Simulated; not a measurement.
# Does disorder add resistance in series? Pt(111) layers with 25 % Al

Two lengths of the disordered region are known. What area resistance does the third give?

**Method.** Plane waves with PAW datasets at their recommended cutoffs (420 eV for most), Fermi-Dirac smearing; ballistic transmission by layer matching. The area resistance is RA = A (h/2e²)(1/T − 1/N), with T the zone-mean transmission per spin and N the lead's channels, both averaged over a few energies near the Fermi level; for magnets each spin is taken apart, with h/e², and the two conduct in parallel. Lateral cell 2x2, PBE, a fresh random draw for each length.

The runs, with one result withheld:

| length (Å) | channels N | RA (fΩ m²) |
| --- | --- | --- |
| 9.06 | 6.747 | 1.10 |
| 18.1 | 6.727 | 2.06 |
| 27.2 | 6.747 | ? |

Worked fit:

Ohm's law makes RA linear in the length: the slope is (2.06 − 1.10)/(18.1 − 9.06) = 0.105 fΩ m² per Å, or 105 µΩ cm. Then 2.06 + 0.105 × 9.06. Predicted: 3.01 fΩ m².

**The withheld run.**

2.81 fΩ m², so the prediction is 7.2 % too high. The three lengths together give 94 µΩ cm. The two increments are 0.95 and 0.75 fΩ m², roughly as Ohm's law has it, though with one draw for each length that is a weak test.

Caveats: The scatterers repeat sideways with the small cell. The slope is a raw one; a model of isotropic scattering puts it 1.00 times the bulk value over these lengths. Atoms sit unrelaxed on the host's lattice, and the pair may not mix at random in practice. Spin-orbit coupling is left out, which matters for Pt.

Wall times in the study that this comes from, which may hold more runs than are used here (SCF and transmission, PBE, k-mesh 5×5×1, cutoff 420 eV), all on 4 threads of Arm Neoverse V2, shared host:

| formula | atoms | wall time |
| --- | --- | --- |
| AlPt9 | 40 | 5 min |
| AlPt6 | 56 | 14 min |
| AlPt5 | 72 | 23 min |
